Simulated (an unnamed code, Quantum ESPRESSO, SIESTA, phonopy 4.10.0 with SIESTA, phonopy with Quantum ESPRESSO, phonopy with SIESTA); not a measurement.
# CsNa (Pm-3m): converging finite-displacement phonons, part 3 of 3

Wanted: convergence of finite-displacement phonons of CsNa (Pm-3m).

Quantum ESPRESSO 7.5; DFT LDA, plane waves, GBRV ultrasoft pseudopotentials (first level; the others are named where they enter).

So far, highest optical zone-centre mode (no LO-TO term) (cm⁻¹): step 5 (from forces to phonons, Quantum ESPRESSO LDA (own cell)) 85.2; step 7 (from forces to phonons, basis TZP) 100; step 10 (force constants by phonopy, basis SZ) 95.1; step 13 (force constants by phonopy, basis SZP) 90.1; step 16 (force constants by phonopy, basis DZ) 107.

The structure was built from a prototype and need not be the compound's stable phase.

### 18. Displaced cells, basis DZP

Strictly confined atomic orbitals (DZP) keep the basis small; forces then carry an error of the basis and a ripple from the real-space grid.

This step: DFT LDA, numerical atomic orbitals (DZP), PseudoDojo norm-conserving pseudopotentials converted to PSML (SIESTA 5.4.2).

File forces.py:

```python
import os
import numpy as np
from ase.io import read, write
from ase.units import Rydberg
from ase.calculators.siesta import Siesta
from ase.calculators.siesta.parameters import Species
from glob import glob

def calculator(label):
    return Siesta(label='siesta', directory=label, command='mpirun -n 2 siesta < PREFIX.fdf > PREFIX.out', xc='PW92', basis_set='DZP',
                  energy_shift=0.005 * Rydberg, mesh_cutoff=800 * Rydberg, spin='non-polarized', pseudo_path=os.path.abspath('pseudo'), symlink_pseudos=True,
                  species=[Species(symbol=e, basis_set='DZP', pseudopotential=e + '.psml') for e in ['Cs', 'Na']],
                  fdf_arguments={'kgrid.MonkhorstPack': ['8 0 0 0.0', '0 8 0 0.0', '0 0 8 0.0'], 'SCF.DM.Tolerance': 1e-6, 'MaxSCFIterations': 200, 'SCF.MustConverge': True,
                                 'ElectronicTemperature': '0.1 eV', 'SCF.Mixer.Weight': 0.2, 'SCF.Mixer.History': 8, 'Diag.ParallelOverK': True,
                                 'Grid.CellSampling': ['0.5 0.5 0.0', '0.5 0.0 0.5', '0.0 0.5 0.5']})

forces = []
for name in sorted(glob('POSCAR-*')):
    atoms = read(name, format='vasp')
    atoms.calc = calculator(name.replace('POSCAR', 'disp'))
    forces.append(atoms.get_forces())
    print(name, 'energy', round(atoms.get_potential_energy(), 6), 'eV  largest force', round(float(abs(forces[-1]).max()), 5), 'eV/A', flush=True)
np.save('forces.npy', np.array(forces))
```

File POSCAR:

```
Cs Na
 1.0000000000000000
     4.9164284000000009    0.0000000000000000    0.0000000000000000
     0.0000000000000000    4.9164284000000009    0.0000000000000000
     0.0000000000000000    0.0000000000000000    4.9164284000000009
 Cs  Na 
   1   1
Direct
  0.0000000000000000  0.0000000000000000  0.0000000000000000
  0.5000000000000000  0.5000000000000000  0.5000000000000000
```

File displace.py:

```python
import phonopy
from phonopy.interface.calculator import read_crystal_structure, write_supercells_with_displacements

cell, info = read_crystal_structure('POSCAR', interface_mode='vasp')
ph = phonopy.Phonopy(cell, supercell_matrix=[1, 1, 1], primitive_matrix='P')
ph.generate_displacements(distance=0.02)
write_supercells_with_displacements('vasp', ph.supercell, ph.supercells_with_displacements)
ph.save('phonopy_disp.yaml')
print(len(ph.supercells_with_displacements), 'displaced supercells of', len(ph.supercell), 'atoms')
```

The run is started by

```bash
$ python displace.py
$ python forces.py
```

The program printed:

```text
POSCAR-001 energy -1878.057351 eV  largest force 0.01389 eV/A
POSCAR-002 energy -1878.057349 eV  largest force 0.01387 eV/A
```

The largest force component is 0.014 eV/Å.

### 19. From forces to phonons, basis DZP

File phonons.py:

```python
import numpy as np
import phonopy

ph = phonopy.load('phonopy_disp.yaml', produce_fc=False, is_nac=False)
f = np.load('forces.npy')
ph.forces = f - f.mean(axis=1, keepdims=True)
ph.produce_force_constants()
ph.symmetrize_force_constants()
ph.run_qpoints([[0, 0, 0]])
print('THz', np.round(ph.qpoints.frequencies[0], 3))
ph.set_irreps([0, 0, 0], degeneracy_tolerance=0.05)
ph.show_irreps()
```

The run is started by

```bash
$ python phonons.py
```

The program printed:

```text
THz [-0.     0.     0.     2.941  2.941  2.941]

-------------------------------
  Irreducible representations
-------------------------------
q-point: [0. 0. 0.]
Point group: m-3m
Point group at q-point: m-3m

Original rotation matrices:

     1         2         3         4         5         6
 --------  --------  --------  --------  --------  --------
  1  0  0  -1  0  0   0 -1  0   0  1  0  -1  0  0   1  0  0
  0  1  0   0 -1  0   1  0  0  -1  0  0   0 -1  0   0  1  0
  0  0  1   0  0 -1   0  0  1   0  0 -1   0  0  1   0  0 -1

     7         8         9        10        11        12
 --------  --------  --------  --------  --------  --------
[...]
13        14        15        16        17        18
 --------  --------  --------  --------  --------  --------
[...]
37        38        39        40        41        42
[...]
43        44        45        46        47        48
[...]
Transformation matrix:

 1.000  0.000  0.000
 0.000  1.000  0.000
 0.000  0.000  1.000

[...]
C4        S4       C4^2       sgh       C2        sgd
[...]
C4^2       sgh       C2        sgd       C3        S6
[...]
C2        sgd       C3        S6        C4        S4
[...]
C3        S6        C2        sgd       C3        S6
[...]
C4        S4        C3        S6        C4        S4
[...]
C3        S6        C2        sgd       C3        S6
 --------  --------  --------  --------  --------  --------
[...]
C2        sgd       C3        S6        C4        S4
 --------  --------  --------  --------  --------  --------
[...]
0  0 -1   0  0  1   0  0 -1   0  0  1   0  0 -1   0  0  1
  0 -1  0   0  1  0  -1  0  0   1  0  0   0  1  0   0 -1  0

Character table:

  1 (  -0.000): T1u
    ( 3,   0.0) ( 3, 180.0) ( 1,   0.0) ( 1, 180.0) ( 1, 180.0) ( 1,   0.0)
    ( 1,   0.0) ( 1, 180.0) ( 1, 180.0) ( 1,   0.0) ( 1, 180.0) ( 1,   0.0)
    ( 1, 180.0) ( 1,   0.0) ( 1, 180.0) ( 1,   0.0) ( 0,   0.0) ( 0,   0.0)
[...]
4 (   2.941): T1u
[...]
( 0,   0.0) ( 0,   0.0) ( 1, 180.0) ( 1,   0.0) ( 0,   0.0) ( 0,   0.0)
    ( 1, 180.0) ( 1,   0.0) ( 0,   0.0) ( 0,   0.0) ( 1,   0.0) ( 1, 180.0)
```

The highest optical mode goes from 85 cm⁻¹ in the first run to 98 cm⁻¹ in the same cell.

### 20. The two compared: Quantum ESPRESSO LDA GBRV ultrasoft 45 (own cell) and SIESTA LDA DZP

Numbers from this step:

```
root-mean-square difference : 12.88 cm⁻¹
largest difference          : 12.88 cm⁻¹
```

Optical modes, paired by symmetry label. Frequencies side by side, by row:

| q (reciprocal lattice) | mode | Quantum ESPRESSO LDA GBRV ultrasoft 45 (own cell) (cm⁻¹) | SIESTA LDA DZP (cm⁻¹) |
| --- | --- | --- | --- |
| 0 0 0 | 4 | 85.23 | 98.11 |
| 0 0 0 | 5 | 85.23 | 98.11 |
| 0 0 0 | 6 | 85.23 | 98.11 |

The largest difference on the solved modes is 12.9 cm⁻¹, 15 % of the first level's highest frequency, on a mode that goes from 85 to 98 cm⁻¹.

### 21. All levels side by side

Results are set side by side.

Optical modes at the zone centre, no LO-TO term. Levels:

| level | volume (Å³/atom) | highest (cm⁻¹) | median (cm⁻¹) | lowest optical (cm⁻¹) | imaginary modes |
| --- | --- | --- | --- | --- | --- |
| Quantum ESPRESSO LDA GBRV ultrasoft 45 (own cell) | 59.42 | 85.2 | 85.2 | 85.2 | 0 |
| SIESTA LDA TZP | 59.42 | 100.1 | 100.1 | 100.1 | 0 |
| SIESTA LDA SZ | 59.42 | 95.1 | 95.1 | 95.1 | 0 |
| SIESTA LDA SZP | 59.42 | 90.1 | 90.1 | 90.1 | 0 |
| SIESTA LDA DZ | 59.42 | 107.5 | 107.5 | 107.5 | 0 |
| SIESTA LDA DZP | 59.42 | 98.1 | 98.1 | 98.1 | 0 |

The highest mode spans 85.2 to 107.5 cm⁻¹ over the rows.

### 22. Results

- space group after relaxation: Pm-3m
- highest and lowest optical mode, Quantum ESPRESSO LDA GBRV ultrasoft 45 (own cell): 85 and 85 cm⁻¹
- highest and lowest optical mode, SIESTA LDA TZP: 100 and 100 cm⁻¹
- highest and lowest optical mode, SIESTA LDA SZ: 95 and 95 cm⁻¹
- highest and lowest optical mode, SIESTA LDA SZP: 90 and 90 cm⁻¹
- highest and lowest optical mode, SIESTA LDA DZ: 108 and 108 cm⁻¹
- highest and lowest optical mode, SIESTA LDA DZP: 98 and 98 cm⁻¹
- highest optical zone-centre mode (no LO-TO term) (first level): 85.2 cm⁻¹

What this shows: No other member holds the modes within 1 cm⁻¹ of SIESTA LDA TZP; the nearest moves one by 2.0 cm⁻¹, so the series doesn't show convergence. Against the plane-wave reference SIESTA LDA TZP misses by 17 % of its highest frequency (root mean square), an offset that the series doesn't resolve (program, basis, potentials); SIESTA LDA SZP comes nearer, at 5.7 %. With Quantum ESPRESSO LDA the optical modes of CsNa at the zone centre lie at 85 cm⁻¹, so it is stable at Γ. No row of the table has an imaginary mode at the zone centre; other wavevectors were not solved. All members share one cell. These are harmonic frequencies at zero temperature: anharmonic shifts and linewidths and thermal expansion are left out. Spin-orbit coupling is left out, which can matter for the heavy elements here. In a metal the frequencies hang on the k mesh and the smearing, most of all near Kohn anomalies. The unnamed code's run uses PAW files made for PBE under another functional. The structure is a hypothetical one, built on a prototype. The electrons are smeared by 0.1 eV in the forces, which acts like an electron temperature; in a metal or semimetal, modes can move by several per cent with it and with the k mesh.

[Host names and launcher messages were left out of these logs when they were recorded.]

[Logs are printed without paths, hosts, clocks, repeated set-up lines and the standing remarks that a program may print on its own settings, such as how far it seeks lower states.]

[Hosts, paths, dates, database ids (printed as entryN), source tags and the programs' standing remarks are cut or masked in the printed files.]
